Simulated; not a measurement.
# SiC (2H polytype, cell built by hand): band edges, effective masses and transport

How do electrons and holes move in SiC (2H polytype, cell built by hand)? Find the band edges, their curvature and the transport coefficients against doping.

Program: an electronic-structure code. Level of theory: DFT r2SCAN, scalar-relativistic, plane waves, PAW; PAW set soft_1. Results are calculated unless marked as measured.

### Step 1. Set-up

It takes space group P6_3mc (No. 186, hexagonal). The conventional cell has a = 3.081 Å, b = 3.081 Å, c = 5.031 Å, α = 90.00°, β = 90.00°, γ = 120.00°. Si has 4 C at 1.89 Å nearest. Nearest to C lie 4 Si at 1.89 Å. Farther neighbours are not listed.

Structure file:

```cif
data_structure
_symmetry_space_group_name_H-M 'P6_3mc'
_symmetry_Int_Tables_number 186
_cell_length_a 3.0810
_cell_length_b 3.0810
_cell_length_c 5.0313
_cell_angle_alpha 90.000
_cell_angle_beta 90.000
_cell_angle_gamma 120.000
_cell_volume 41.36
loop_
_atom_site_label
_atom_site_type_symbol
_atom_site_symmetry_multiplicity
_atom_site_Wyckoff_symbol
_atom_site_fract_x
_atom_site_fract_y
_atom_site_fract_z
_atom_site_occupancy
Si1 Si 2 b 0.33333 0.66667 0.00000 1
C1 C 2 b 0.33333 0.66667 0.37500 1
```

### Step 2. A first look on a coarse mesh

A coarse mesh with broad smearing shows cheaply whether there is a gap and how far the cell is from rest. The later settings follow from it.

The input, input.yaml:

```yaml
crystal:
  lattice:
    - [3.081, 0.0, 0.0]
    - [-1.5405, 2.668224, 0.0]
    - [0.0, 0.0, 5.031252]
  atoms:
    - { symbol: Si, position: [0.333333, 0.666667, 0.0] }
    - { symbol: Si, position: [0.666667, 0.333333, 0.5] }
    - { symbol: C, position: [0.333333, 0.666667, 0.375] }
    - { symbol: C, position: [0.666667, 0.333333, 0.875] }
kpoints:
  mp_grid: { grid: [6, 6, 4] }
hamiltonian:
  xc: r2scan
  pseudopotentials: { kind: paw, paw: { folder: soft_1 } }
scf:
  occupations: { method: gaussian, width: 0.1 }
output:
  forces: true
  stress: true
  eigenvalues: true
```

Launch:

```sh
> dft run input.yaml --threads 4 --pin off --max-ram 9216MiB --backend cpu --events-out ev --progress --plain --runs-dir out
```

Numbers of over 12 decimals in the logs are rounded to 6 here.

Output:

```text
Warning: the atoms were moved onto the symmetric positions of the space group found under crystal.symmetry.tolerance 1.0e-5 (fractional; no operation is sought that the atoms, as they stand in a round, miss by more than twice it, and no atom is moved by as much as it), and the run uses the moved positions. Before a round's move an operation carried an atom to 3.08e-6 Å from where it should land, the largest such dist [...]
Engine: dft, x86_64-unknown-linux-gnu
Pseudopotentials: kind: paw
Pseudopotential: Si, paw, valence charge 4, recommended cutoff 500 eV (meta_gga), soft_1/Si.paw
Pseudopotential: C, paw, valence charge 4, recommended cutoff 500 eV (meta_gga), soft_1/C.paw
Functional definition: r2SCAN
  parameter k0 = 0.174
  parameter k1 = 0.065
  parameter a1 = 4.9479
  exchange = r2scan_x(k0 = k0, k1 = k1, a1 = a1)
  correlation = r2scan_c
Crystal: 4 atoms, lattice volume = 41.361 Å³
Basis set: ecut = 500 eV, 1087 PW (Γ), exchange–correlation on 96×96×160 points (64 copies of the dense FFT grid, shifted against one another)
Bands: 12, of which v1, the nominal top of the filled ones, is band 8 counted from 1 (7 counted from 0)
Symmetry: 12 space group operations
Space group: P63mc (ITA 186), of the structure as read, at distance tolerance 3.5e-5 Å
k-points: 21 of 144 (time reversal used)
Non-local potential: Si, projectors of the file, l = 0: 2, l = 1: 2, l = 2: 1
Non-local potential: C, projectors of the file, l = 0: 2, l = 1: 2, l = 2: 1
PAW form: soft (Blöchl's): semilocal exchange-correlation on the pseudo side does not see the compensation charge
PAW frozen core: Si, regenerated for the run's functional (the file was generated under x = pbe(κ = 0.804, μ = 0.219515), c = pbe(β = 0.066725))
PAW frozen core: C, regenerated for the run's functional (the file was generated under x = pbe(κ = 0.804, μ = 0.219515), c = pbe(β = 0.066725))
PAW one-centre angular grid: Si, 302 points (default); XC on 160 Gauss nodes
PAW one-centre angular grid: C, 302 points (default); XC on 219 of its mesh's 2255 points in the sphere
Initial density: superposition of atomic densities (chi_scale 0.1, normalization cell, long waves kept (reshape's long-wave potential 0.00 eV rms))
Initial wavefunctions: pseudopotential atomic-orbital guess
Functional: x = r2scan, c = r2scan; τ floored in thin density (d = 2e-4 eV/Å³)
SCF iter   1: F=—  HF=-1784.841934 eV  |F-HF|=—  |Δ(HF+E_count)|=         —  Δρ=1.34e-1  dr2=9.06e0  dr2_τ=1.04e0  ethr=3.10e-3  ⟨swp⟩=5.1  Hψ=1708  notcnv=0
preconditioner: auto → none  [insulator: Δε(μ)=4.424 eV  Ē_g=13.547 eV  σ=0.100 eV  W_gap=1.00  n_scr=2 (ndim 8)  ℏωp=23.1 eV  f_vac=0.000  D(μ)=0.00/eV (n_scr^D=0)  ε∞_Penn≈3.9]
SCF iter   2: F=—  HF=-1782.540022 eV  |F-HF|=—  |Δ(HF+E_count)|=    2.30e0  Δρ=4.34e-2  dr2=3.90e-1  dr2_τ=2.03e-1  ethr=3.10e-3  ⟨swp⟩=4.0  Hψ=845  notcnv=0
SCF iter   3: F=—  HF=-1782.611921 eV  |F-HF|=—  |Δ(HF+E_count)|=   7.19e-2  Δρ=2.02e-2  dr2=8.91e-2  dr2_τ=2.85e-3  ethr=2.44e-3  ⟨swp⟩=2.7  Hψ=503  notcnv=0
SCF iter   4: F=—  HF=-1782.631371 eV  |F-HF|=—  |Δ(HF+E_count)|=   1.94e-2  Δρ=4.58e-3  dr2=4.14e-3  dr2_τ=1.14e-4  ethr=5.57e-4  ⟨swp⟩=2.1  Hψ=342  notcnv=0
SCF iter   5: F=—  HF=-1782.632923 eV  |F-HF|=—  |Δ(HF+E_count)|=   1.55e-3  Δρ=7.23e-4  dr2=1.00e-4  dr2_τ=2.61e-6  ethr=2.59e-5  ⟨swp⟩=2.0  Hψ=410  notcnv=0
SCF iter   6: F=—  HF=-1782.632979 eV  |F-HF|=—  |Δ(HF+E_count)|=   5.57e-5  Δρ=8.12e-5  dr2=2.13e-6  dr2_τ=2.45e-8  ethr=6.25e-7  ⟨swp⟩=2.0  Hψ=421  notcnv=0
SCF iter   7: F=—  HF=-1782.632985 eV  |F-HF|=—  |Δ(HF+E_count)|=   6.03e-6  Δρ=5.14e-6  dr2=9.72e-9  dr2_τ=5.79e-10  ethr=6.25e-10  ⟨swp⟩=4.5  Hψ=1584  notcnv=0
SCF iter   8: F=-1782.632985 eV  HF=-1782.632985 eV  |F-HF|=1.01e-10  |Δ(HF+E_count)|=  6.28e-10  Δρ=7.05e-7  dr2=1.33e-10  dr2_τ=6.00e-12  ethr=6.08e-11  ⟨swp⟩=2.0  Hψ=851  notcnv=0
SCF 1 converged in 8 iterations: F = -1782.632985 eV  dr2 = 1.33e-10
  greatest PAW one-centre occupation: 0.659 electrons in one spin orbital (limit 2), on the C atom at site 3 (counted from 0), in its partial waves of l = 0
SCF converged after 8 iterations
Free energy (F): -1782.632985 eV
Harris-Foulkes:  -1782.632985 eV  (|F-HF|=1.01e-10)
Internal energy: -1782.632985 eV  (E = F + TS)
E sigma→0 (E₀):  -1782.632985 eV
Fermi energy:    10.851827 eV
--- Per-component energies (eV) ---
  E_band       = 51.155027
  E_kinetic    = 267.787854
  E_local      = -191.906532  (includes V_loc(G=0)·N_el)
  E_nonlocal   = 87.850474
  E_hartree    = 65.489354
  E_xc         = -202.969367
  E_vxc        = -235.740099  (∫ρ·V_xc dr)
  E_paw        = -1239.845393  (= ΣΔE_a)
  E_vpaw       = -18.769545  (= ΣTr[D̂ρ^β])
  E_aug_tail   = 0.000030  (compensation charges beyond the density's cutoff)
  E_vtau       = 10.954160  (kinetic-family band-sum trace: ∫τ·v_τ [+ j·A + Jᵃ·Aᵃ] dr)
  E_ewald      = -568.836992
  E_core_change = -0.202414  (= ΣΔE_core)
  E_smearing   = -0.000000  (= −TS)
  E_closure    = -0.000000  (closes the sum)
  Σ components = -1782.632985   (vs F -1782.632985, Δ=0.00e0)
--- Forces (eV/Å), atoms counted from 1 ---
  atom   1  Si     0.00000000    -0.00000000    -0.13090439
  atom   2  Si    -0.00000000     0.00000000    -0.13090439
  atom   3  C     -0.00000000    -0.00000000     0.13091402
  atom   4  C      0.00000000     0.00000000     0.13091402
  max |Σ_I F_I| component: 1.93e-5 eV/Å
--- Stress (GPa, compression-positive) ---
       -1.151478       0.000000      -0.000000
       -0.000000      -1.151478       0.000000
        0.000000       0.000000       2.196436
  P = ⅓ Tr σ = -0.0355 GPa (-0.355 kbar)
--- Band table (eV; the first three rows and the last of 21) ---
  k-point 0: bands = [... 4 lower, 8.1160, 9.4108, 9.5321, 9.5321, 14.8008, 16.3413, 16.6649, 16.6649]
  k-point 1: bands = [... 4 lower, 8.2962, 8.2962, 9.2934, 9.2934, 15.0966, 16.7832, 16.7832, 17.0832]
  k-point 2: bands = [... 4 lower, 8.7656, 8.7656, 8.7656, 8.7656, 15.9428, 15.9428, 17.3699, 17.3699]
  k-point 20: bands = [... 4 lower, 3.7072, 3.7072, 7.7141, 7.7141, 15.1621, 15.1621, 16.1142, 16.1142]
```

The job ended after 2.6 s (4 threads of Intel Xeon at 2.50GHz (Skylake/Cascade Lake), shared host; peak memory 0.41 GiB; 7.3 s of CPU time).

A gap read on the k-mesh alone can miss the band edges.

Numbers from this step:

```
free energy                         : -1782.6330 eV
pressure                            : -0.03551 GPa
energy per atom                     : -445.6582 eV
volume per atom                     : 10.34 Å³/atom
VBM k                               : 0, 0, 0
CBM k                               : 0.3333, 0.3333, 0
gap on the ground-state mesh        : 2.639 eV
direct gap on the ground-state mesh : 4.416 eV
```

Force by atom:

```csv
atom,x (eV/Å),y (eV/Å),z (eV/Å),size
Si1,0.000,0.000,-0.131,0.131
Si2,0.000,0.000,-0.131,0.131
C3,0.000,0.000,0.131,0.131
C4,0.000,0.000,0.131,0.131
```

The cell starts near rest (0.0 GPa), and the mesh shows a gap of 2.64 eV.

### Step 3. Relaxing the structure

Band edges move by tens of meV for each per cent of volume, so cell and ions are relaxed before anything is read from the bands.

input.yaml, the sections that differ from step 2:

```yaml
kpoints:
  mp_grid: { grid: [9, 9, 4] }
scf:
  occupations: { method: gaussian, width: 0.02 }
output:
  forces: true
  stress: true
  eigenvalues: true
  write_density: true
  write_potential: true
  elf: true
  volumetric_format: npy
relax:
  adjacent_minimum: "off"
  f_tol: 0.005
  max_steps: 80
  cell: { stress_tol: 0.05 }
# crystal, hamiltonian: as in step 2
```

Output:

```text
[...]
Crystal: 4 atoms, lattice volume = 41.361 Å³
Basis set: ecut = 500 eV, 1087 PW (Γ), exchange–correlation on 96×96×160 points (64 copies of the dense FFT grid, shifted against one another)
Bands: 12, of which v1, the nominal top of the filled ones, is band 8 counted from 1 (7 counted from 0)
Symmetry: 12 space group operations
[...]
k-points: 36 of 324 (time reversal used)
[...]
SCF iter   1: F=—  HF=-1784.846030 eV  |F-HF|=—  |Δ(HF+E_count)|=         —  Δρ=1.34e-1  dr2=9.04e0  dr2_τ=1.04e0  ethr=3.10e-3  ⟨swp⟩=5.9  Hψ=3105  notcnv=0
[...]
SCF iter   7: F=-1782.642516 eV  HF=-1782.642516 eV  |F-HF|=3.10e-9  |Δ(HF+E_count)|=   1.34e-7  Δρ=4.83e-6  dr2=8.62e-9  dr2_τ=5.64e-10  ethr=6.25e-10  ⟨swp⟩=11.2  Hψ=3811  notcnv=0
SCF 1 converged in 7 iterations: F = -1782.642516 eV  dr2 = 8.62e-9
[...]
relax step   1: F+E_penalty+E_count = -1782.64251644 eV  Δ(F+E_penalty+E_count) = +0.000e0 eV  max|allowed force component| = 1.256e-1 eV/Å  Δτ_max = 0.0000 Å  P = -0.035 GPa  Ω = 41.361 Å³  (7 SCF iters, dr2 threshold 1.00e-7 eV, accepted)
Crystal: 4 atoms, lattice volume = 41.356 Å³
Basis set: ecut = 500 eV, 1099 PW (Γ), exchange–correlation on 96×96×160 points (64 copies of the dense FFT grid, shifted against one another)
[...]
iter 1 solved again at ethr=9.16e-7 eV; its pass at ethr=3.10e-3 eV (dr2=1.47e-4 eV) is discarded
[...]
SCF iter   3: F=-1782.643774 eV  HF=-1782.643774 eV  |F-HF|=2.32e-7  |Δ(HF+E_count)|=   8.81e-7  Δρ=4.59e-5  dr2=3.81e-7  dr2_τ=4.81e-8  ethr=2.50e-9  ⟨swp⟩=9.1  Hψ=3747  notcnv=0
SCF 2 converged in 3 iterations: F = -1782.643774 eV  dr2 = 3.81e-7
relax step   2: F+E_penalty+E_count = -1782.64377437 eV  Δ(F+E_penalty+E_count) = -1.258e-3 eV  max|allowed force component| = 1.225e-1 eV/Å  Δτ_max = 0.0013 Å  P = -0.004 GPa  Ω = 41.356 Å³  energy of the carried Pulay correction = +1.210e-6 eV  (3 SCF iters, dr2 threshold 4.00e-7 eV, accepted)
Crystal: 4 atoms, lattice volume = 41.357 Å³
[...]
SCF iter   3: F=-1782.644279 eV  HF=-1782.644279 eV  |F-HF|=3.15e-8  |Δ(HF+E_count)|=   3.49e-7  Δρ=1.91e-5  dr2=7.34e-8  dr2_τ=2.76e-9  ethr=2.50e-9  ⟨swp⟩=11.1  Hψ=3653  notcnv=0
SCF 3 converged in 3 iterations: F = -1782.644279 eV  dr2 = 7.34e-8
  Residual-converged pass: ⟨swp⟩=1.1  Hψ=578  notcnv=0  max |occ|·‖R‖ = 6.8e-9 eV (tolerance 1.0e-8 eV)  dr2=7.34e-8  dr2_τ=2.76e-9  dr2_onsite=5.34e-9  max |Δocc| = 0.0e0
relax step   3: F+E_penalty+E_count = -1782.64427869 eV  Δ(F+E_penalty+E_count) = -5.043e-4 eV  max|allowed force component| = 7.432e-2 eV/Å  Δτ_max = 0.0013 Å  P = -0.008 GPa  Ω = 41.357 Å³  energy of the carried Pulay correction = +1.126e-6 eV  (3 SCF iters, dr2 threshold 4.00e-7 eV, accepted)
[...]
relax step   4: F+E_penalty+E_count = -1782.64457548 eV  Δ(F+E_penalty+E_count) = -2.968e-4 eV  max|allowed force component| = 1.157e-3 eV/Å  Δτ_max = 0.0020 Å  P = +0.007 GPa  Ω = 41.355 Å³  energy of the carried Pulay correction = +1.692e-6 eV  (3 SCF iters, dr2 threshold 3.45e-7 eV, accepted)
[...]
SCF iter   4: F=-1782.644575 eV  HF=-1782.644575 eV  |F-HF|=2.02e-11  |Δ(HF+E_count)|=  7.94e-10  Δρ=3.28e-7  dr2=2.02e-11  dr2_τ=3.76e-12  ethr=1.00e-12  ⟨swp⟩=5.5  Hψ=2474  notcnv=0
SCF 5 converged in 4 iterations: F = -1782.644575 eV  dr2 = 2.02e-11
relax step   5: F+E_penalty+E_count = -1782.64457479 eV  Δ(F+E_penalty+E_count) = +6.909e-7 eV  max|allowed force component| = 1.326e-3 eV/Å  Δτ_max = 0.0000 Å  P = +0.007 GPa  Ω = 41.355 Å³  stress off target by 8.67e-3 GPa  SCF on the basis re-selected at this cell (its energy is not comparable with the rows above)  (4 SCF iters)
basis re-selected at this cell: Δ(F+E_penalty+E_count) = +6.909e-7 eV, ΔP = +0.000 GPa vs the last step (what re-selecting the basis moved, of the pressure what is left beyond the Pulay correction that the steps carried, after the strain that the cell walked since its last selection, with what the two solves' SCF thresholds leave and, on support functions, any second-order correction that the steps lacked; it is no m [...]
SCF converged after 4 iterations
Free energy (F): -1782.644575 eV
[...]
Internal energy: -1782.644575 eV  (E = F + TS)
E sigma→0 (E₀):  -1782.644575 eV
Fermi energy:    10.851366 eV
[...]
--- Forces (eV/Å), atoms counted from 1 ---
  atom   1  Si    -0.00000000    -0.00000000    -0.00131862
  atom   2  Si     0.00000000     0.00000000    -0.00131862
  atom   3  C     -0.00000000    -0.00000000     0.00133363
  atom   4  C      0.00000000     0.00000000     0.00133363
  max |Σ_I F_I| component: 3.00e-5 eV/Å
--- Stress (GPa, compression-positive) ---
        0.006279       0.000000      -0.000000
        0.000000       0.006279       0.000000
       -0.000000       0.000000       0.008674
  P = ⅓ Tr σ = 0.0071 GPa (0.071 kbar)
--- Band table (eV; the first three rows and the last of 36) ---
  k-point 0: bands = [... 4 lower, 8.1408, 9.4134, 9.5260, 9.5260, 14.8846, 16.2604, 16.7107, 16.7107]
  k-point 1: bands = [... 4 lower, 8.3175, 8.3175, 9.2930, 9.2930, 15.1749, 16.8295, 16.8295, 17.1352]
  k-point 2: bands = [... 4 lower, 8.7772, 8.7772, 8.7772, 8.7772, 16.0033, 16.0033, 17.4089, 17.4089]
  k-point 35: bands = [... 4 lower, 3.6943, 3.6943, 7.7019, 7.7019, 15.1061, 15.1061, 16.0796, 16.0796]
--- Relaxed structure (4 steps of the walk, 4 accepted, 1 SCFs on fresh bases) ---
  F+E_penalty+E_count = -1782.64457479 eV   max|allowed force component| = 1.326e-3 eV/Å   (the final SCF, on the basis selected at the relaxed cell)
  cell:  # Å, volume = 41.3546 Å³
    - [3.075518, 0.0, 0]
    - [-1.537759, 2.663477, 0]
    - [0, 0, 5.048437]
  atoms:
    - { symbol: Si, position: [0.333333, 0.666667, -0.000398622] }
    - { symbol: Si, position: [0.666667, 0.333333, 0.499601] }
    - { symbol: C, position: [0.333333, 0.666667, 0.375399] }
    - { symbol: C, position: [0.666667, 0.333333, 0.875399] }
```

It took 15 s on 4 threads; peak memory 0.47 GiB.

Relaxation path:

```csv
step,energy less that of the first step (eV),largest force component (eV/Å),pressure (GPa),volume (Å³)
1,0.0000,0.1256,-0.04,41.36
2,-0.0013,0.1225,0.00,41.36
3,-0.0018,0.0743,-0.01,41.36
4,-0.0021,0.0012,0.01,41.35
5*,-0.0021,0.0013,0.01,41.35
```

Relaxation steps marked * repeat the geometry before them on a plane-wave basis chosen anew for their cell, so energy and pressure can jump there.

The run keeps the 12 symmetry operations that it works with, so distortions that break them were not tested.

```csv
"conventional cell, symmetrised",before,after,change
a (Å),3.081,3.076,-0.2 %
b (Å),3.081,3.076,-0.2 %
c (Å),5.031,5.048,+0.3 %
volume (Å³/atom),10.34,10.34,-0.0 %
```

The relaxed structure:

```cif
data_structure
_symmetry_space_group_name_H-M 'P 1'
_symmetry_Int_Tables_number 1
_cell_length_a 3.0755
_cell_length_b 3.0755
_cell_length_c 5.0484
_cell_angle_alpha 90.000
_cell_angle_beta 90.000
_cell_angle_gamma 120.000
_cell_volume 41.35
loop_
_atom_site_label
_atom_site_type_symbol
_atom_site_fract_x
_atom_site_fract_y
_atom_site_fract_z
_atom_site_occupancy
Si1 Si 0.33333 0.66667 0.99960 1
Si2 Si 0.66667 0.33333 0.49960 1
C3 C 0.33333 0.66667 0.37540 1
C4 C 0.66667 0.33333 0.87540 1
```

This step gave:

```yaml
free_energy: -1782.6446 eV
pressure: 0.007077 GPa
energy_per_atom: -445.6611 eV
gap_on_the_ground_state_mesh: 2.651 eV
direct_gap_on_the_ground_state_mesh: 4.513 eV
```

Valence density in the ac plane at fractional y = 0.333, with atoms of Si and C within 0.2 Å of it. It is the smooth field of the valence electrons, not physical close to the nuclei.

Values in e/Å³, 22 rows by 16 columns, each cell a mean:
```
0.5 0.4 0.3 0.3 0.4 0.5 0.6 0.9 1.2 1.4 1.5 1.5 1.5 1.2 0.9 0.7
0.5 0.4 0.3 0.3 0.4 0.5 0.7 1.0 1.4 1.7 1.6 1.6 1.7 1.5 1.1 0.8
0.5 0.3 0.3 0.3 0.3 0.4 0.6 1.0 1.4 1.7 1.6 1.5 1.7 1.5 1.1 0.7
0.4 0.3 0.2 0.2 0.2 0.3 0.5 0.8 1.2 1.6 1.7 1.7 1.6 1.3 0.9 0.6
0.3 0.2 0.1 0.1 0.2 0.2 0.4 0.6 0.9 1.3 1.5 1.6 1.4 1.0 0.7 0.4
0.2 0.1 0.1 0.1 0.1 0.2 0.3 0.4 0.7 0.9 1.1 1.2 1.0 0.7 0.5 0.3
0.2 0.1 0.1 0.1 0.1 0.2 0.2 0.4 0.5 0.7 0.8 0.8 0.7 0.6 0.4 0.3
0.2 0.1 0.1 0.1 0.1 0.2 0.2 0.3 0.4 0.5 0.6 0.6 0.6 0.5 0.4 0.3
0.2 0.2 0.2 0.2 0.2 0.2 0.3 0.3 0.3 0.3 0.4 0.4 0.3 0.3 0.3 0.3
0.3 0.3 0.2 0.2 0.3 0.3 0.3 0.3 0.3 0.2 0.2 0.2 0.2 0.2 0.3 0.3
0.4 0.4 0.4 0.4 0.4 0.4 0.4 0.4 0.3 0.2 0.1 0.1 0.2 0.2 0.4 0.4
0.5 0.5 0.5 0.5 0.5 0.5 0.5 0.5 0.4 0.2 0.2 0.1 0.2 0.3 0.4 0.5
0.5 0.5 0.5 0.5 0.5 0.5 0.5 0.5 0.4 0.3 0.2 0.2 0.2 0.4 0.5 0.5
0.5 0.5 0.5 0.5 0.5 0.5 0.5 0.4 0.4 0.3 0.2 0.2 0.3 0.4 0.4 0.5
0.4 0.4 0.4 0.4 0.4 0.4 0.4 0.3 0.3 0.3 0.2 0.2 0.2 0.3 0.3 0.3
0.3 0.3 0.3 0.3 0.3 0.3 0.3 0.2 0.2 0.2 0.2 0.2 0.2 0.2 0.2 0.2
0.2 0.2 0.3 0.3 0.3 0.2 0.2 0.2 0.1 0.1 0.1 0.1 0.1 0.1 0.1 0.2
0.2 0.2 0.2 0.2 0.2 0.2 0.2 0.1 0.1 0.1 0.1 0.1 0.1 0.1 0.1 0.1
0.2 0.2 0.2 0.2 0.2 0.2 0.2 0.2 0.2 0.1 0.1 0.1 0.1 0.1 0.2 0.2
0.2 0.2 0.2 0.2 0.2 0.2 0.2 0.2 0.2 0.3 0.3 0.3 0.3 0.2 0.2 0.2
0.3 0.3 0.2 0.2 0.2 0.3 0.3 0.4 0.4 0.5 0.5 0.5 0.5 0.4 0.4 0.3
0.4 0.3 0.3 0.3 0.3 0.4 0.5 0.6 0.7 0.8 0.9 0.9 0.9 0.8 0.6 0.5
```
Columns run along a (3.1 Å), rows up along c (5.0 Å). Atoms in or near the plane, at fractional coordinates: Si at (0.67, 0.50), C at (0.67, 0.88).

Electrostatic potential energy in the ac plane at fractional y = 0.333, with atoms of Si and C within 0.2 Å of it. With pseudopotentials it is smooth inside the atoms' cores, unlike the true potential.

Ten even steps from '_' (-37 eV) to '@' (12 eV):
```
%%########%%%%%%**--....::++%%%%
%%%%####%%%%%%##==________::**%%
@@%%%%%%%%@@%%##::________..**%%
@@@@@@@@@@@@@@##--________..**%%
@@@@@@@@@@@@@@%%++..______==##@@
@@@@@@@@@@@@@@@@##++----==##%%@@
@@@@@@@@@@@@@@@@@@%%####%%%%@@@@
@@@@@@@@@@@@@@@@%%%%%%##%%%%@@@@
@@@@@@@@@@@@@@%%##**++++++##%%@@
@@@@@@@@@@@@%%##==--::::::==**%%
%%@@@@@@@@@@%%++::::----::::==##
%%@@@@@@@@%%##==::--****==::--**
%%@@@@@@@@%%##--::==%%@@++::::**
%%@@@@@@@@%%##==::--**##==::--**
%%@@@@@@@@%%%%++::::----::::==##
@@@@@@@@@@@@%%##==::::..::==**%%
@@@@@@@@@@@@@@%%##**====++##%%@@
@@@@@@@@@@@@@@@@%%%%####%%%%@@@@
@@@@@@@@@@@@@@@@@@@@@@%%@@@@@@@@
@@@@@@@@@@@@@@@@@@@@@@@@@@@@@@@@
@@@@@@@@@@@@@@@@@@@@@@@@@@@@@@@@
@@@@@@@@@@@@@@@@@@@@@@@@@@@@@@@@
@@%%%%%%%%%%@@@@@@@@@@@@@@@@@@@@
%%%%######%%@@@@@@@@@@@@@@@@@@@@
%%####**##%%%%@@@@@@@@@@@@@@@@@@
%%##****####%%%%%%##**++**%%%%%%
```
Columns run along a (3.1 Å; values clipped at the 3rd and 97th percentile), rows up along c (5.0 Å). Atoms in or near the plane, at fractional coordinates: Si at (0.67, 0.50), C at (0.67, 0.88).

ELF in the ac plane at fractional y = 0.333, with atoms of Si and C within 0.2 Å of it. It is the smooth field of the valence electrons, not physical close to the nuclei.

Ten even steps from '0' (0.01) to '9' (0.93):
```
8643589987556899
8643689985114799
8643578873001688
7532468873002688
6421357776445777
5211246788888876
3100135789999976
2100024789999975
2100013579999864
2111123456776543
4333344322333233
6655665422332235
8776777632453257
8877788743332368
8877788753212478
8777788763112578
7766677653223567
6666666543222355
5555554321111234
3455543210000112
2444432100000001
2333321100000011
2222222222222222
4322234555555554
6422357777667777
8633578887777888
```
Columns run along a (3.1 Å), rows up along c (5.0 Å). Atoms in or near the plane, at fractional coordinates: Si at (0.67, 0.50), C at (0.67, 0.88).

[end of part 1 of 3]

[Launcher and loader lines and one remark on files are left out of these logs.]

[Logs are printed without paths, hosts, clocks, repeated set-up lines and the standing remarks that a program may print on its own settings, such as how far it seeks lower states.]

[Hosts, paths, dates, database ids (printed as entryN), source tags and the programs' standing remarks are cut or masked in the printed files.]
